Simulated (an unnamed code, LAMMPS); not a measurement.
# Structural relaxation of amorphous ZrO2 at 5.04 g/cm^3 (84 atoms), part 4 of 4

How does amorphous ZrO2 at 5.04 g/cm^3 (84 atoms) relax, and what do bonds, charges and levels look like afterwards?

unnamed code; Kohn-Sham DFT, PBE, PAW (set soft_2), plane waves.

The cell: 28 Zr and 56 O. The quench rate of 50 K/ps is many orders above laboratory rates. The network of bonds at the start is that of the classical potential that made the cell. Only the Γ point is sampled in the main run, in a cell whose shortest periodic width is 10 Å.

So far. Step 4 (Relaxation): The relaxation changed the energy by -25.4 meV/atom, and atoms moved by 0.27 Å r.m.s., 0.71 Å at most. Step 7 (K-mesh 2×2×2): Forces differ from those of the single point at the relaxed geometry by 18 meV/Å r.m.s.; the energy by -0.96 meV/atom and the gap by -0.094 eV. It took 2.8 min and 10 cycles; the reference's time can't be set against it, since the two runs asked for unlike analyses.

**8. Functional HSE06**

HSE06 mixes in a quarter of exact exchange at short range, which counters self-interaction, at a higher cost.

This step: Kohn-Sham DFT, HSE06, PAW (set soft_2), plane waves (unnamed code).

input.yaml reads:

```yaml
crystal:
  lattice:
    - [10.4337, 0.0, 0.0]
    - [0.0, 10.4337, 0.0]
    - [0.0, 0.0, 10.4337]
  atoms:
    [... the 84 atom lines of step 6 ...]
kpoints:
  mp_grid: { grid: [1, 1, 1] }
hamiltonian:
  xc: hse06
scf:
  occupations: { method: fermi_dirac, width: 0.025 }
output:
  forces: true
  stress: true
  populations: true
  dos:
    method: { smearing: { sigma: 0.08 } }
    de: 0.05
    projected: { site_lists: { O: [O], Zr: [Zr] } }
  eigenvalues: true
```

On the command line:

```console
$ dft run input.yaml --threads 4 --pin off --max-ram 8192MiB --backend cpu --events-out ev --progress --plain --runs-dir out
```

Numbers of over 12 decimals in the logs are rounded to 6 here.

The log of the run:

```text
Warning: output.stress: scf.convergence.dr2_threshold = 1e-7 eV (the SCF's general default) is looser than the 1.6e-9 eV advised for a printed stress (1e-10 eV for each atom of the cell: 84, of which 16 are counted). What an SCF threshold leaves in a stress goes as its square root, and in the free energy as the threshold itself, and one threshold admits the most on a small cell: [...]
Warning: output.stress: scf.exx.energy_threshold = 1e-6 eV is looser than the 1.6e-7 eV advised for a stress under a hybrid functional (1e-8 eV for each atom of the cell: 84, of which 16 are counted). Every SCF of the exchange loop can meet its threshold on dr2 while the loop round them stops early: [...]
exact exchange: scf.exx.singularity resolves to wigner_seitz, which cuts the screened interaction at the faces of the exchange supercell's Wigner-Seitz cell, so that each pair interacts once, at the shortest of its separations (the periodic images that this leaves out come, [...]
[...]
Crystal: 84 atoms, lattice volume = 1135.834 Å³
Basis set: ecut = 420 eV, 22119 PW (Γ), exchange–correlation on 144×144×144 points (8 copies of the dense FFT grid, shifted against one another)
Bands: 420, of which v1, the nominal top of the filled ones, is band 336 counted from 1 (335 counted from 0)
Symmetry: 1 space group operations
[...]
k-points: 1
[...]
SCF iter   1: F=—  HF=-149058.055297 eV  |F-HF|=—  |Δ(HF+E_count)|=         —  Δρ=4.12e-3  dr2=1.88e-1  ethr=1.77e-3  ⟨swp⟩=6.0  Hψ=1864  notcnv=0
[...]
SCF iter   4: F=—  HF=-149058.058705 eV  |F-HF|=—  |Δ(HF+E_count)|=   4.76e-3  Δρ=7.42e-4  dr2=5.82e-3  ethr=1.83e-6  ⟨swp⟩=6.0  Hψ=979  notcnv=0  defer=1
SCF iter   5: F=-149058.058985 eV  HF=-149058.058848 eV  |F-HF|=1.36e-4  |Δ(HF+E_count)|=   1.43e-4  Δρ=2.19e-4  dr2=2.83e-4  ethr=8.65e-7  ⟨swp⟩=5.0  Hψ=928  notcnv=0
SCF 1 stopped early in 5 iterations: F = -149058.058985 eV  dr2 = 2.83e-4
[...]
Exchange kernel: α = 0.2500, screened, ω = 0.2079 Å⁻¹, Wigner–Seitz truncation, v(0) = 925.6852 eV·Å³, q-mesh 1×1×1, nearest image of the exchange supercell L = 10.43 Å, pair-density grid 54×54×54, without the augmentation charges, whose exchange is taken in its separable form (sized by the pseudopotential files, [...]
Frozen-core exchange: fock
SCF iter   1: F=—  HF=-149115.996309 eV  |F-HF|=—  |Δ(HF+E_count)|=         —  Δρ=1.38e-2  dr2=3.64e0  ethr=4.22e-7  ⟨swp⟩=8.0  Hψ=2372  notcnv=0
[...]
SCF iter   7: F=—  HF=-149115.231310 eV  |F-HF|=—  |Δ(HF+E_count)|=   5.89e-3  Δρ=2.71e-4  dr2=8.48e-4  ethr=6.57e-8  ⟨swp⟩=4.0  Hψ=1317  notcnv=0
SCF iter   8: F=-149115.231041 eV  HF=-149115.231095 eV  |F-HF|=5.40e-5  |Δ(HF+E_count)|=   2.14e-4  Δρ=6.52e-5  dr2=6.81e-5  ethr=6.57e-8  ⟨swp⟩=4.0  Hψ=953  notcnv=0
SCF 2 stopped early in 8 iterations: F = -149115.231041 eV  dr2 = 6.81e-5
  Residual-converged pass: ⟨swp⟩=4.0  Hψ=1282  notcnv=0  max |occ|·‖R‖ = 5.5e-6 eV (tolerance 6.7e-6 eV)  dr2=6.77e-5  dr2_onsite=2.76e-6  max |Δocc| = 0.0e0
[...]
hybrid outer 1: dexx = +4.694e-1 eV, tail = 3.92e-4 eV
[...]
Frozen-core exchange: fock
SCF iter   1: F=—  HF=-149115.228204 eV  |F-HF|=—  |Δ(HF+E_count)|=         —  Δρ=5.34e-5  dr2=1.95e-5  ethr=2.92e-7  ⟨swp⟩=10.0  Hψ=1207  notcnv=0
[...]
SCF iter   6: F=—  HF=-149115.228212 eV  |F-HF|=—  |Δ(HF+E_count)|=   2.12e-7  Δρ=1.50e-6  dr2=1.48e-8  ethr=4.08e-12 (applied; sched 2.13e-12)  ⟨swp⟩=8.0  Hψ=1405  notcnv=0
SCF iter   7: F=-149115.228212 eV  HF=-149115.228212 eV  |F-HF|=7.57e-10  |Δ(HF+E_count)|=   3.70e-9  Δρ=4.02e-7  dr2=2.74e-9  ethr=4.07e-12 (applied; sched 2.13e-12)  ⟨swp⟩=3.0  Hψ=757  notcnv=0
SCF 3 converged in 7 iterations: F = -149115.228212 eV  dr2 = 2.74e-9
[...]
hybrid outer 2: dexx = +1.139e-5 eV, tail = 4.55e-8 eV, Δε = 3.39e-3 eV (about 3.92e-5 eV left of the loop's levels), ΔF = 4.83e-3 eV/Å (tail 2.82e-4)
hybrid SCF converged: 2 outer / 15 inner (+5 warm-up), last move |dexx| = 1.14e-5 eV, tail = 4.55e-8 eV
Stability not checked: this state was not tested for a lower state beside it, because the functional holds exact exchange (a hybrid, or Hartree-Fock), whose exchange loop this test does not read (fock_operator; see scf.lower_state_search)
Free energy (F): -149115.228212 eV
Frozen-core exchange: fock
[...]
Internal energy: -149115.228212 eV  (E = F + TS)
E sigma→0 (E₀):  -149115.228212 eV
Fermi energy:    9.872176 eV
[...]
Σ components = -149115.228212   (vs F -149115.228212, Δ=2.91e-11)
--- Forces (eV/Å), atoms counted from 1 ---
  atom   1  Zr    -0.00497853     0.09270791    -0.02019605
  atom   2  Zr    -0.06536560    -0.03185243    -0.12121034
  atom   3  Zr    -0.12506443    -0.09425317    -0.04792721
  atom   4  Zr     0.19783862    -0.17889852     0.10073259
[...]
atom  84  O     -0.09760898    -0.16829783    -0.08688040
  max |Σ_I F_I| component: 3.01e-4 eV/Å
--- Stress (GPa, compression-positive) ---
       -8.871647       0.039599       0.794572
        0.039599      -6.486262       0.276911
        0.794572       0.276911     -10.679247
  P = ⅓ Tr σ = -8.6791 GPa (-86.791 kbar)
--- Band table (eV) ---
[...]
--- Löwdin populations: 84 sites ---
  site symbol       q [e]
     0     Zr     10.3424
     1     Zr     10.4302
     2     Zr     10.3270
[...]
83      O      6.7138
  spilling = 0.005008 (of n_electrons = 672.000000)
```

Wall time 4.9 min (4 threads of Arm Neoverse V2, shared host); peak memory 4.1 GiB.

The program notes that the exchange threshold is loose for the stress and the SCF threshold is loose for the stress.

Geometry and reference: those of the single point at the relaxed geometry.

Forces differ from those of the single point at the relaxed geometry by 120 meV/Å r.m.s.; the pressure by -5.2 GPa and the gap by +1.5 eV. It took 4.9 min and 20 cycles; the reference's time can't be set against it, since the two runs asked for unlike analyses.

Numbers from this run:

* free energy: -149115.2282 eV
* free energy per atom: -1775.1813 eV/atom
* SCF cycles: 20
* pressure: -8.679 GPa
* r.m.s. force component: 0.1208 eV/Å
* longest force: 0.5421 eV/Å
* Fermi energy: 9.872 eV
* gap (highest filled to lowest empty level): 5.088 eV
* spilling of the projection: 0.005008

Length of the force by element and coordination:

| element | coordination | atoms | mean length of the force (eV/Å) | spread | least | most |
| --- | --- | --- | --- | --- | --- | --- |
| O | all | 56 | 0.194 | 0.0908 | 0.053 | 0.542 |
| O | 2 | 5 | 0.292 | 0.138 | 0.155 | 0.542 |
| O | 3 | 42 | 0.189 | 0.0781 | 0.053 | 0.379 |
| O | 4 | 9 | 0.165 | 0.0772 | 0.0605 | 0.304 |
| Zr | all | 28 | 0.181 | 0.0821 | 0.0875 | 0.406 |
| Zr | 5 | 2 | 0.252 | 0.0329 | 0.219 | 0.285 |
| Zr | 6 | 20 | 0.184 | 0.0881 | 0.0893 | 0.406 |
| Zr | 7 | 6 | 0.146 | 0.0478 | 0.0875 | 0.226 |

Löwdin charges by element and coordination (they lack the spilled electrons, 0.040 e an atom on average):

| element | coordination | atoms | mean charge (e) | spread | least | most |
| --- | --- | --- | --- | --- | --- | --- |
| O | all | 56 | -0.750 | 0.0306 | -0.792 | -0.660 |
| O | 2 | 5 | -0.706 | 0.0279 | -0.739 | -0.660 |
| O | 3 | 42 | -0.751 | 0.0278 | -0.792 | -0.674 |
| O | 4 | 9 | -0.768 | 0.0192 | -0.787 | -0.731 |
| Zr | all | 28 | 1.62 | 0.0272 | 1.57 | 1.67 |
| Zr | 5 | 2 | 1.62 | 0.0105 | 1.61 | 1.63 |
| Zr | 6 | 20 | 1.62 | 0.0316 | 1.57 | 1.67 |
| Zr | 7 | 6 | 1.62 | 0.0091 | 1.60 | 1.63 |

States in the cell by windows of 1 eV, zero at the Fermi level; the larger projections on atomic orbitals stand beside the total:

| from (eV) | to (eV) | total | O p | Zr d |
| --- | --- | --- | --- | --- |
| -18 | -8 | 0.0 | 0.0 | 0.0 |
| -8 | -7 | 19.1 | 13.3 | 4.7 |
| -7 | -6 | 73.3 | 52.8 | 17.2 |
| -6 | -5 | 67.3 | 52.5 | 11.6 |
| -5 | -4 | 73.8 | 63.1 | 7.5 |
| -4 | -3 | 81.1 | 74.2 | 4.5 |
| -3 | -2 | 21.4 | 20.1 | 0.9 |
| -2 | 2 | 0.0 | 0.0 | 0.0 |
| 2 | 3 | 16.7 | 1.4 | 14.0 |
| 3 | 4 | 59.5 | 5.7 | 50.0 |
| 4 | 5 | 66.5 | 8.8 | 52.1 |

Between -26 and -18 eV lie 112 more states.

The stored curve holds about 448 of the 672 electrons; the rest, give or take the few that broadening carries across the Fermi level, lie in deeper levels below its range.

The levels nearest the highest filled one (over half full), pooled over k-points and spins:

| level less the highest filled one (eV) | occupation |
| --- | --- |
| -0.253 | 2 |
| -0.190 | 2 |
| -0.130 | 2 |
| -0.0725 | 2 |
| -0.0579 | 2 |
| 0 | 2 |
| 5.09 | 0 |
| 5.13 | 0 |
| 5.23 | 0 |
| 5.33 | 0 |
| 5.34 | 0 |
| 5.40 | 0 |

**9. Functional r2SCAN (500 eV)**

The meta-GGA r2SCAN uses the kinetic energy density as well as the density and its gradient. Besides, the cutoff goes from 420 to 500 eV.

This step: Kohn-Sham DFT, r2SCAN, PAW (set soft_2), plane waves (unnamed code).

Edit input.yaml of step 8 so:

```diff
@@ -10,3 +10,3 @@
 hamiltonian:
-  xc: hse06
+  xc: r2scan
 scf:
```

The log of the run:

```text
[...]
Crystal: 84 atoms, lattice volume = 1135.834 Å³
Basis set: ecut = 500 eV, 28671 PW (Γ), exchange–correlation on 320×320×320 points (64 copies of the dense FFT grid, shifted against one another)
Bands: 420, of which v1, the nominal top of the filled ones, is band 336 counted from 1 (335 counted from 0)
Symmetry: 1 space group operations
[...]
k-points: 1
[...]
SCF iter   1: F=—  HF=-149451.262234 eV  |F-HF|=—  |Δ(HF+E_count)|=         —  Δρ=1.49e-2  dr2=3.29e0  dr2_τ=4.84e0  ethr=1.77e-3  ⟨swp⟩=5.0  Hψ=1423  notcnv=0  defer=46
[...]
SCF iter   9: F=—  HF=-149452.279856 eV  |F-HF|=—  |Δ(HF+E_count)|=   1.75e-7  Δρ=3.66e-6  dr2=1.51e-7  dr2_τ=1.86e-8  ethr=3.99e-10  ⟨swp⟩=2.0  Hψ=566  notcnv=0  defer=78
SCF iter  10: F=-149452.279856 eV  HF=-149452.279856 eV  |F-HF|=5.59e-8  |Δ(HF+E_count)|=   4.42e-8  Δρ=2.87e-6  dr2=8.35e-8  dr2_τ=1.18e-8  ethr=1.49e-11  ⟨swp⟩=11.0  Hψ=1922  notcnv=0
SCF 1 converged in 10 iterations: F = -149452.279856 eV  dr2 = 8.35e-8
[...]
SCF converged after 10 iterations
Free energy (F): -149452.279856 eV
[...]
Internal energy: -149452.279856 eV  (E = F + TS)
E sigma→0 (E₀):  -149452.279856 eV
Fermi energy:    10.028136 eV
[...]
Σ components = -149452.279856   (vs F -149452.279856, Δ=0.00e0)
--- Forces (eV/Å), atoms counted from 1 ---
  atom   1  Zr    -0.04814724     0.04499487     0.01226205
  atom   2  Zr    -0.01662666     0.00958354    -0.04867763
  atom   3  Zr    -0.02691899    -0.01477748    -0.02148874
  atom   4  Zr     0.01193797    -0.02341794    -0.01614215
[...]
atom  84  O      0.00457488    -0.05121785    -0.03813279
  max |Σ_I F_I| component: 6.21e-5 eV/Å
--- Stress (GPa, compression-positive) ---
       -6.777332       0.180782       0.878912
        0.180783      -4.637027       0.235266
        0.878912       0.235266      -8.711097
  P = ⅓ Tr σ = -6.7085 GPa (-67.085 kbar)
--- Band table (eV) ---
[...]
--- Löwdin populations: 84 sites ---
  site symbol       q [e]
     0     Zr     10.4081
     1     Zr     10.4922
     2     Zr     10.3940
[...]
83      O      6.6874
  spilling = 0.004561 (of n_electrons = 672.000000)
```

Run time: 41 s. Hardware: 4 threads; peak memory 3.3 GiB.

Geometry and reference: those of the single point at the relaxed geometry.

Forces differ from those of the single point at the relaxed geometry by 41 meV/Å r.m.s.; the pressure by -3.2 GPa and the gap by +0.46 eV. It took 41 s and 10 cycles; the reference's time can't be set against it, since the two runs asked for unlike analyses.

**10. Functional PBEsol**

PBEsol restores the gradient expansion of exchange for slowly varying densities and usually gives shorter bonds in solids than PBE.

This step: Kohn-Sham DFT, PBEsol, PAW (set soft_2), plane waves (unnamed code).

Edit input.yaml of step 9 so:

```diff
@@ -10,3 +10,3 @@
 hamiltonian:
-  xc: r2scan
+  xc: pbesol
 scf:
```

The log of the run:

```text
[...]
Crystal: 84 atoms, lattice volume = 1135.834 Å³
Basis set: ecut = 420 eV, 22119 PW (Γ), exchange–correlation on 144×144×144 points (8 copies of the dense FFT grid, shifted against one another)
Bands: 420, of which v1, the nominal top of the filled ones, is band 336 counted from 1 (335 counted from 0)
Symmetry: 1 space group operations
[...]
k-points: 1
[...]
SCF iter   1: F=—  HF=-147143.746124 eV  |F-HF|=—  |Δ(HF+E_count)|=         —  Δρ=1.59e-2  dr2=2.50e0  ethr=1.77e-3  ⟨swp⟩=5.0  Hψ=1535  notcnv=0  defer=46
[...]
SCF iter  10: F=—  HF=-147143.191272 eV  |F-HF|=—  |Δ(HF+E_count)|=   2.02e-7  Δρ=3.82e-6  dr2=1.60e-7  ethr=1.49e-11  ⟨swp⟩=11.0  Hψ=1885  notcnv=0
SCF iter  11: F=-147143.191272 eV  HF=-147143.191272 eV  |F-HF|=1.27e-8  |Δ(HF+E_count)|=   1.84e-8  Δρ=7.71e-7  dr2=1.03e-8  ethr=1.49e-11  ⟨swp⟩=3.0  Hψ=984  notcnv=0
SCF 1 converged in 11 iterations: F = -147143.191272 eV  dr2 = 1.03e-8
[...]
SCF converged after 11 iterations
Free energy (F): -147143.191272 eV
[...]
Internal energy: -147143.191272 eV  (E = F + TS)
E sigma→0 (E₀):  -147143.191272 eV
Fermi energy:    9.954404 eV
[...]
Σ components = -147143.191272   (vs F -147143.191272, Δ=0.00e0)
--- Forces (eV/Å), atoms counted from 1 ---
  atom   1  Zr     0.05279884    -0.00185326    -0.05117949
  atom   2  Zr    -0.07846344     0.02630348     0.00292308
  atom   3  Zr    -0.07184008    -0.05109900    -0.04546297
  atom   4  Zr     0.14781217    -0.09493647     0.04140558
[...]
atom  84  O     -0.02706161    -0.08796995    -0.05988403
  max |Σ_I F_I| component: 1.60e-5 eV/Å
--- Stress (GPa, compression-positive) ---
       -8.903040       0.089706       0.723525
        0.089706      -6.764273       0.253136
        0.723525       0.253136     -10.701292
  P = ⅓ Tr σ = -8.7895 GPa (-87.895 kbar)
--- Band table (eV) ---
[...]
--- Löwdin populations: 84 sites ---
  site symbol       q [e]
     0     Zr     10.5369
     1     Zr     10.6181
     2     Zr     10.5200
[...]
83      O      6.6260
  spilling = 0.004550 (of n_electrons = 672.000000)
```

Run time: 19 s. Hardware: 4 threads; peak memory 1.6 GiB; 71 s of CPU time.

Geometry and reference: those of the single point at the relaxed geometry.

Forces differ from those of the single point at the relaxed geometry by 70 meV/Å r.m.s.; the pressure by -5.3 GPa and the gap by -0.056 eV.

**11. Cost against change**

Each row is set against the single point at the relaxed geometry (Kohn-Sham DFT, PBE, PAW (set soft_2), plane waves; r.m.s. force component 0.00833 eV/Å). Energies are set beside the reference only for runs with its functional, potentials and electron count. Times are for 4 threads of Arm Neoverse V2, shared host. The reference's time includes grids, which some other runs skip.

| run | Δ force, r.m.s. (meV/Å) | Δ energy (meV/atom) | Δ pressure (GPa) | Δ gap (eV) | cycles | time | host memory (GiB) |
| --- | --- | --- | --- | --- | --- | --- | --- |
| reference | - | - | - | - | 10 | 19 s | 1.6 |
| k-mesh 2×2×2 | 18.0 | -0.956 | 0.0108 | -0.0938 | 10 | 2.8 min | 6.1 |
| functional HSE06 | 120 | - | -5.18 | 1.51 | 20 | 4.9 min | 4.1 |
| functional r2SCAN (500 eV) | 40.9 | - | -3.21 | 0.455 | 10 | 41 s | 3.3 |
| functional PBEsol | 69.6 | - | -5.29 | -0.056 | 11 | 19 s | 1.6 |

**12. Summary of results**

```yaml
energy_change_in_the_relaxation: -25.37 meV/atom
r_m_s_displacement: 0.272 Å
largest_displacement: 0.714 Å
free_energy_per_atom: -1774.5003 eV/atom
pressure: -3.498 GPa
r_m_s_force_component: 0.00833 eV/Å
spacing_of_highest_filled_and_lowest_empty_level: 3.576 eV
wall_time_of_the_7_dft_runs: 11 min
```

Relaxation lowers the energy by 25.4 meV/atom and moves atoms by 0.27 Å r.m.s.; the r.m.s. force component goes from 0.39 to 0.0083 eV/Å. By the final cutoffs 5 of 171 bonded pairs parted and 6 joined. First to last step the energy falls by 2.131 eV; the largest move, 0.71 Å, is that of Zr17. The O-Zr bonds go from 2.166 Å (spread 0.121) to 2.162 Å (spread 0.132), and their number from 171 to 172. Counting bonds as in the table, 75 % of O atoms have 3 and 71 % of Zr atoms have 6 bonded neighbours. The highest filled and lowest empty levels differ by 3.58 eV (at Γ alone); a semilocal functional tends to put such gaps too low. In a disordered cell it changes from sample to sample, and tail or defect levels can set it.

Among the changes of functional, dispersion, potentials or spin set against this reference, functional HSE06 moves the forces most, by 120 meV/Å r.m.s. The gap changes by +1.51 eV with HSE06.

What to keep in mind: The starting topology of bonds comes from the classical model; in DFT 5 of its 171 bonded pairs passed out of the cutoffs and 6 came within them. The stress is far from hydrostatic: its diagonal is -3.6, -1.5, -5.4 GPa, compression counted positive. The pressure of -3.5 GPa means that a free cell would contract at this level.

[Logs are printed without paths, hosts, clocks, repeated set-up lines and the standing remarks that a program may print on its own settings, such as how far it seeks lower states.]

[Hosts, paths, dates, database ids (printed as entryN), source tags and the programs' standing remarks are cut or masked in the printed files.]
